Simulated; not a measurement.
**From PBE to G0W0: WSSe/WSSe (bilayer of trigonal-prismatic sheets)**

Aim: the quasiparticle gap of WSSe/WSSe (bilayer of trigonal-prismatic sheets), starting from PBE.

Calculated with an electronic-structure code; PBE, then G0W0 on it, plane waves, PAW.

## 1. Set-up

The cell holds 6 atoms: 2 W, 2 S and 2 Se. Its edges and angles: a = 3.252 Å, b = 3.252 Å, c = 46.300 Å, α = 90.0°, β = 90.0°, γ = 120.0°. Regions: layer 1 (WSSe), 3 atoms (1 W, 1 S and 1 Se); layer 2 (WSSe), 3 atoms (1 W, 1 S and 1 Se). Vacuum lies along c.

The start is a generated structure, not a measured one. At the settings of the band run the largest force is still 0.12 eV/Å. Spin-orbit coupling is left out unless a step names it. The Coulomb interaction is cut off across the vacuum.

## 2. Relaxation

The structure is relaxed first.

This step: DFT, PBE-D3(BJ), plane waves, PAW; PAW set soft_1.

The input, input.yaml:

```yaml
crystal:
  lattice:
    - [3.2525, 0.0, 0.0]
    - [-1.62625, 2.8167476258, 0.0]
    - [0.0, 0.0, 46.3]
  atoms:
    - { symbol: W, position: [0.3333333333, 0.6666666667, 0.4320734341] }
    - { symbol: S, position: [0.6666666667, 0.3333333333, 0.467062635] }
    - { symbol: Se, position: [0.6666666667, 0.3333333333, 0.3970842333] }
    - { symbol: W, position: [0.3333333333, 0.6666666667, 0.5679265659] }
    - { symbol: S, position: [0.6666666667, 0.3333333333, 0.6029157667] }
    - { symbol: Se, position: [0.6666666667, 0.3333333333, 0.532937365] }
  periodic: [true, true, false]
kpoints:
  mp_grid: { grid: [9, 9, 1] }
hamiltonian:
  xc: pbe
  dispersion: d3bj
  pseudopotentials: { kind: paw, paw: { folder: soft_1 } }
scf:
  occupations: { method: fermi_dirac, width: 0.02 }
relax:
  f_tol: 0.01
  max_steps: 100
  cell: {}
output:
  write_density: true
  write_potential: true
  elf: true
  volumetric_format: npy
```

The run is started by

```console
$ dft run input.yaml --threads 4 --pin off --max-ram 17510MiB --backend cpu --events-out ev --progress --plain --runs-dir out
```

Numbers of over 12 decimals in the logs are rounded to 6 here.

The log of the run:

```text
Engine: dft, aarch64-unknown-linux-gnu
Pseudopotentials: kind: paw
Pseudopotential: W, paw, valence charge 14, recommended cutoff 420 eV (normal), soft_1/W.paw
Pseudopotential: S, paw, valence charge 6, recommended cutoff 420 eV (normal), soft_1/S.paw
Pseudopotential: Se, paw, valence charge 16, recommended cutoff 420 eV (normal), soft_1/Se.paw
Functional definition: PBE
  parameter kappa = 0.804
  parameter beta = 0.066725
  exchange = pbe_x(kappa = kappa, mu = beta*pi^2/3)
  correlation = pbe_c(beta = beta)
Crystal: 6 atoms, lattice volume = 424.176 Å³
Basis set: ecut = 420 eV, 8435 PW (Γ), exchange–correlation on 48×48×640 points (8 copies of the dense FFT grid, shifted against one another)
Bands: 44, of which v1, the nominal top of the filled ones, is band 36 counted from 1 (35 counted from 0)
Symmetry: 6 space group operations
Space group: P3m1 (ITA 156), of the structure as read, at distance tolerance 7.5e-5 Å
k-points: 12 of 81 (time reversal used)
Non-local potential: W, projectors of the file, l = 0: 3, l = 1: 2, l = 2: 2, l = 3: 1
Non-local potential: S, projectors of the file, l = 0: 2, l = 1: 2, l = 2: 1
Non-local potential: Se, projectors of the file, l = 0: 2, l = 1: 2, l = 2: 3, l = 3: 1
PAW form: soft (Blöchl's): semilocal exchange-correlation on the pseudo side does not see the compensation charge
PAW one-centre angular grid: W, 590 points (default); XC on 64 Gauss nodes
PAW one-centre angular grid: S, 110 points (default); XC on 64 Gauss nodes
PAW one-centre angular grid: Se, 590 points (default); XC on 64 Gauss nodes
Initial density: superposition of atomic densities (neutral atoms: chi_scale 0, normalization atom)
Initial wavefunctions: pseudopotential atomic-orbital guess
Functional: x = pbe(κ = 0.804, μ = 0.219515), c = pbe(β = 0.066725)
SCF iter   1: F=—  HF=-33520.697525 eV  |F-HF|=—  |Δ(HF+E_count)|=         —  Δρ=2.10e-2  dr2=2.64e0  ethr=3.10e-3  ⟨swp⟩=17.9  Hψ=3657  notcnv=0
preconditioner: auto → Resta (q_TF=auto, 2.030 Å⁻¹)  ε∞=2.5  [insulator: Δε(μ)=1.093 eV  Ē_g=8.718 eV  σ=0.020 eV  W_gap=1.00  n_scr=28 (ndim 8)  ℏωp=10.8 eV  f_vac=0.713  D(μ)=0.00/eV (n_scr^D=0)  ε∞_Penn≈2.5  vacuum switching on, ρ_ref=5.5e-3 e/Å³]
SCF iter   2: F=—  HF=-33520.183846 eV  |F-HF|=—  |Δ(HF+E_count)|=   5.14e-1  Δρ=1.00e-2  dr2=1.63e0  ethr=3.10e-3  ⟨swp⟩=4.2  Hψ=1078  notcnv=0  defer=21
preconditioner: auto → LDOS  [insulator: Δε(μ)=0.140 eV  Ē_g=8.462 eV  σ=0.020 eV  W_gap=0.94  n_scr=28 (ndim 8)  ℏωp=10.8 eV  f_vac=0.713  D(μ)=0.10/eV (n_scr^D=2)  ε∞_Penn≈2.6  β→1.0]
SCF iter   3: F=—  HF=-33520.403815 eV  |F-HF|=—  |Δ(HF+E_count)|=   2.20e-1  Δρ=9.79e-3  dr2=3.08e0  ethr=2.26e-3  ⟨swp⟩=4.2  Hψ=1083  notcnv=0  defer=25
SCF iter   4: F=—  HF=-33520.047987 eV  |F-HF|=—  |Δ(HF+E_count)|=   3.56e-1  Δρ=4.09e-3  dr2=3.15e-1  ethr=2.26e-3  ⟨swp⟩=4.2  Hψ=929  notcnv=0  defer=27
SCF iter   5: F=—  HF=-33520.022082 eV  |F-HF|=—  |Δ(HF+E_count)|=   2.59e-2  Δρ=2.01e-3  dr2=9.83e-2  ethr=4.38e-4  ⟨swp⟩=3.8  Hψ=958  notcnv=0  defer=21
SCF iter   6: F=—  HF=-33520.017704 eV  |F-HF|=—  |Δ(HF+E_count)|=   4.38e-3  Δρ=1.23e-3  dr2=4.61e-2  ethr=1.37e-4  ⟨swp⟩=3.8  Hψ=938  notcnv=0  defer=21
SCF iter   7: F=—  HF=-33520.013532 eV  |F-HF|=—  |Δ(HF+E_count)|=   4.17e-3  Δρ=5.45e-4  dr2=3.26e-3  ethr=6.41e-5  ⟨swp⟩=2.8  Hψ=712  notcnv=0  defer=21
SCF iter   8: F=—  HF=-33520.013798 eV  |F-HF|=—  |Δ(HF+E_count)|=   2.66e-4  Δρ=3.08e-4  dr2=1.17e-3  ethr=4.53e-6  ⟨swp⟩=2.9  Hψ=1040  notcnv=0  defer=22
SCF iter   9: F=—  HF=-33520.013709 eV  |F-HF|=—  |Δ(HF+E_count)|=   8.86e-5  Δρ=1.46e-4  dr2=2.48e-4  ethr=1.63e-6  ⟨swp⟩=2.7  Hψ=771  notcnv=0  defer=22
SCF iter  10: F=—  HF=-33520.013678 eV  |F-HF|=—  |Δ(HF+E_count)|=   3.16e-5  Δρ=5.77e-5  dr2=1.56e-5  ethr=3.44e-7  ⟨swp⟩=3.2  Hψ=912  notcnv=0  defer=22
SCF iter  11: F=—  HF=-33520.013595 eV  |F-HF|=—  |Δ(HF+E_count)|=   8.22e-5  Δρ=2.14e-5  dr2=3.18e-6  ethr=2.17e-8  ⟨swp⟩=3.7  Hψ=1128  notcnv=0  defer=22
SCF iter  12: F=—  HF=-33520.013596 eV  |F-HF|=—  |Δ(HF+E_count)|=   5.45e-7  Δρ=1.18e-5  dr2=3.24e-6  ethr=4.42e-9  ⟨swp⟩=3.3  Hψ=879  notcnv=0  defer=22
SCF iter  13: F=—  HF=-33520.013596 eV  |F-HF|=—  |Δ(HF+E_count)|=   1.83e-7  Δρ=5.63e-6  dr2=4.31e-7  ethr=4.42e-9  ⟨swp⟩=2.2  Hψ=632  notcnv=0  defer=22
SCF iter  14: F=—  HF=-33520.013596 eV  |F-HF|=—  |Δ(HF+E_count)|=   1.58e-8  Δρ=2.52e-6  dr2=1.44e-7  ethr=5.99e-10  ⟨swp⟩=2.8  Hψ=746  notcnv=0  defer=22
SCF iter  15: F=-33520.013596 eV  HF=-33520.013596 eV  |F-HF|=1.15e-8  |Δ(HF+E_count)|=   3.46e-9  Δρ=9.64e-7  dr2=1.48e-8  ethr=1.39e-10  ⟨swp⟩=15.2  Hψ=4705  notcnv=0
SCF 1 converged in 15 iterations: F = -33520.013596 eV  dr2 = 1.48e-8
  greatest PAW one-centre occupation: 1.000 electrons in one spin orbital (limit 2), on the Se atom at site 5 (counted from 0), in its partial waves of l = 2
relax step   1: F+E_penalty+E_count = -33520.01359577 eV  Δ(F+E_penalty+E_count) = +0.000e0 eV  max|allowed force component| = 2.678e0 eV/Å  Δτ_max = 0.0000 Å  P = -2.499 N/m  Ω = 424.176 Å³  fix = [c, alpha, beta]  reactions: c -0.000 N/m  (15 SCF iters, dr2 threshold 1.00e-7 eV, accepted)
[...]
relax step   2: F+E_penalty+E_count = -33520.28546889 eV  Δ(F+E_penalty+E_count) = -2.719e-1 eV  max|allowed force component| = 1.539e0 eV/Å  Δτ_max = 0.1939 Å  P = -0.526 N/m  Ω = 419.832 Å³  energy of the carried Pulay correction = +3.110e-4 eV  fix = [c, alpha, beta]  reactions: c -0.000 N/m  (9 SCF iters, dr2 threshold 6.00e-7 eV, accepted)
[...]
relax step   3: F+E_penalty+E_count = -33520.37936165 eV  Δ(F+E_penalty+E_count) = -9.389e-2 eV  max|allowed force component| = 4.293e-1 eV/Å  Δτ_max = 0.1920 Å  P = -0.696 N/m  Ω = 417.223 Å³  energy of the carried Pulay correction = +4.994e-4 eV  fix = [c, alpha, beta]  reactions: c -0.000 N/m  (10 SCF iters, dr2 threshold 6.00e-7 eV, accepted)
[...]
relax step   4: F+E_penalty+E_count = -33520.38489170 eV  Δ(F+E_penalty+E_count) = -5.530e-3 eV  max|allowed force component| = 3.029e-2 eV/Å  Δτ_max = 0.0227 Å  P = -0.030 N/m  Ω = 415.228 Å³  energy of the carried Pulay correction = +6.442e-4 eV  fix = [c, alpha, beta]  reactions: c -0.000 N/m  (8 SCF iters, dr2 threshold 6.00e-7 eV, accepted)
[...]
relax step   5: F+E_penalty+E_count = -33520.38492909 eV  Δ(F+E_penalty+E_count) = -3.739e-5 eV  max|allowed force component| = 8.838e-3 eV/Å  Δτ_max = 0.0020 Å  P = -0.066 N/m  Ω = 415.572 Å³  energy of the carried Pulay correction = +6.192e-4 eV  fix = [c, alpha, beta]  reactions: c -0.000 N/m  (6 SCF iters, dr2 threshold 5.73e-8 eV, accepted)
[...]
relax step   6: F+E_penalty+E_count = -33520.38495379 eV  Δ(F+E_penalty+E_count) = -2.470e-5 eV  max|allowed force component| = 3.525e-4 eV/Å  Δτ_max = 0.0020 Å  P = -0.000 N/m  Ω = 415.413 Å³  energy of the carried Pulay correction = +6.308e-4 eV  fix = [c, alpha, beta]  reactions: c -0.000 N/m  (8 SCF iters, dr2 threshold 2.89e-9 eV, accepted)
[...]
relax step   7: F+E_penalty+E_count = -33520.38434491 eV  Δ(F+E_penalty+E_count) = +6.089e-4 eV  max|allowed force component| = 5.088e-4 eV/Å  Δτ_max = 0.0000 Å  P = -0.003 N/m  Ω = 415.413 Å³  fix = [c, alpha, beta]  reactions: c -0.000 N/m  stress off target by 2.77e-3 N/m on what of the cell is left free  SCF on the basis re-selected at this cell (its energy is not comparable with the rows above)  (9 SCF iters)
basis re-selected at this cell: Δ(F+E_penalty+E_count) = +6.089e-4 eV, ΔP = -0.002 N/m vs the last step (what re-selecting the basis moved, of the pressure what is left beyond the Pulay correction that the steps carried, after the strain that the cell walked since its last selection, with what the two solves' SCF thresholds leave and, on support functions, any second-order correction that the steps lacked; it is no m [...]
SCF converged after 9 iterations
Free energy (F): -33520.384345 eV
Harris-Foulkes:  -33520.384345 eV  (|F-HF|=2.04e-10)
Internal energy: -33520.384345 eV  (E = F + TS)
E sigma→0 (E₀):  -33520.384345 eV
Fermi energy:    -4.494505 eV
--- Per-component energies (eV) ---
  E_band       = -2284.089436
  E_kinetic    = 1279.078529
  E_local      = -394133.151626  (includes V_loc(G=0)·N_el)
  E_nonlocal   = -690.218735
  E_hartree    = 196394.860357
  E_xc         = -884.781249
  E_vxc        = -810.846805  (∫ρ·V_xc dr)
  E_paw        = -22632.045858  (= ΣΔE_a)
  E_vpaw       = -718.671377  (= ΣTr[D̂ρ^β])
  E_aug_tail   = -0.000427  (compensation charges beyond the density's cutoff)
  E_ewald      = 187148.075846
  E_disp       = -2.201181  (pairwise vdW)
  E_smearing   = -0.000000  (= −TS)
  E_closure    = -0.000000  (closes the sum)
  Σ components = -33520.384345   (vs F -33520.384345, Δ=0.00e0)
--- Forces (eV/Å), atoms counted from 1 ---
  atom   1  W     -0.00000000     0.00000000     0.00014159
  atom   2  S     -0.00000000     0.00000000     0.00050087
  atom   3  Se     0.00000000    -0.00000000    -0.00016948
  atom   4  W      0.00000000     0.00000000     0.00012764
  atom   5  S      0.00000000    -0.00000000    -0.00009198
  atom   6  Se     0.00000000    -0.00000000    -0.00050883
  max |Σ_I F_I| component: 1.97e-7 eV/Å
--- 2D stress c σ (N/m, compression-positive) ---
       -0.002773       0.000000       0.000000
        0.000000      -0.002773      -0.000000
        0.000000      -0.000000      -0.000000
  P = ½ c Tr σ = -0.0028 N/m
--- Band table (eV; the first three rows and the last of 12) ---
  k-point 0: bands = [... 32 lower, -6.2644, -6.2644, -5.8058, -5.1146, -2.7590, -2.7590, -2.5115 (-2.5115°), -2.5115 (-2.5115°), ... 4 higher]
  k-point 1: bands = [... 32 lower, -6.5166, -6.4170, -5.8155, -5.2372, -3.1710, -2.9344, -2.7765, -2.4136 (-2.4136°), ... 4 higher]
  k-point 2: bands = [... 32 lower, -6.7651, -6.6778, -6.2900, -5.7370, -3.7188, -3.1256, -3.0708, -2.5718, ... 4 higher]
  k-point 11: bands = [... 32 lower, -8.1494, -7.3768, -5.7371, -5.0578, -3.9135, -3.2303, -2.7211, -1.9742, ... 4 higher]
  ° read free of the cell's end (the report's vacuum.weakly_bound_levels)
--- Relaxed structure (6 steps of the walk, 6 accepted, 1 SCFs on fresh bases) ---
  F+E_penalty+E_count = -33520.38434491 eV   max|allowed force component| = 5.088e-4 eV/Å   (the final SCF, on the basis selected at the relaxed cell)
  cell:  # Å, volume = 415.4130 Å³
    - [3.218728, 0.0, 0]
    - [-1.609364, 2.787500, 0]
    - [0, 0, 46.3]
  atoms:
    - { symbol: W, position: [0.333333, 0.666667, 0.427464] }
    - { symbol: S, position: [0.666667, 0.333333, 0.460750] }
    - { symbol: Se, position: [0.666667, 0.333333, 0.390334] }
    - { symbol: W, position: [0.333333, 0.666667, 0.575076] }
    - { symbol: S, position: [0.666667, 0.333333, 0.608411] }
    - { symbol: Se, position: [0.666667, 0.333333, 0.537964] }
```

Elapsed: 50 s, on 4 threads of Arm Neoverse V1, shared host; peak memory 0.84 GiB.

Step by step:

```
step  energy less that of the first step (eV)  largest force component (eV/Å)  volume (Å³)
   1                                   0.0000                          2.6781       424.18
   2                                  -0.2719                          1.5388       419.83
   3                                  -0.3658                          0.4293       417.22
   4                                  -0.3713                          0.0303       415.23
   5                                  -0.3713                          0.0088       415.57
   6                                  -0.3714                          0.0004       415.41
  7*                                  -0.3707                          0.0005       415.41
```

Relaxation steps marked * repeat the geometry before them on a plane-wave basis chosen anew for their cell, so energy and pressure can jump there.

Forces are held to the 6 operations that the run works with; a distortion that breaks them can't arise in this run.

```
cell as run  before  after  change
      a (Å)   3.252  3.219  -1.0 %
      b (Å)   3.252  3.219  -1.0 %
```

The atoms that moved most (Å, along periodic axes as changes of fractional coordinates times the final cell, across vacuum about the mean position):

```
atom     dx     dy      dz  length
  W4  0.000  0.000   0.331   0.331
 Se3  0.000  0.000  -0.313   0.313
  S2  0.000  0.000  -0.292   0.292
  S5  0.000  0.000   0.254   0.254
 Se6  0.000  0.000   0.233   0.233
  W1  0.000  0.000  -0.213   0.213
```

Final coordinates:

```cif
data_structure
_symmetry_space_group_name_H-M 'P 1'
_symmetry_Int_Tables_number 1
_cell_length_a 3.2187
_cell_length_b 3.2187
_cell_length_c 46.3000
_cell_angle_alpha 90.000
_cell_angle_beta 90.000
_cell_angle_gamma 120.000
_cell_volume 415.41
loop_
_atom_site_label
_atom_site_type_symbol
_atom_site_fract_x
_atom_site_fract_y
_atom_site_fract_z
_atom_site_occupancy
W1 W 0.33333 0.66667 0.42746 1
S2 S 0.66667 0.33333 0.46075 1
Se3 Se 0.66667 0.33333 0.39033 1
W4 W 0.33333 0.66667 0.57508 1
S5 S 0.66667 0.33333 0.60841 1
Se6 Se 0.66667 0.33333 0.53796 1
```

[end of part 1 of 3]

[Paths, hosts, dates, memory and timing lines, banners, echoed tables and standing remarks are left out of the program output.]

[Logs are printed without paths, hosts, clocks, repeated set-up lines and the standing remarks that a program may print on its own settings, such as how far it seeks lower states.]

[Runs of the session that timed out or met a known fault of the program may be left out.]

[Cells called generated may have been cut or substituted from an entry of the Crystallography Open Database or the Materials Project.]

[Hosts, paths, dates, database ids (printed as entryN), source tags and the programs' standing remarks are cut or masked in the printed files.]
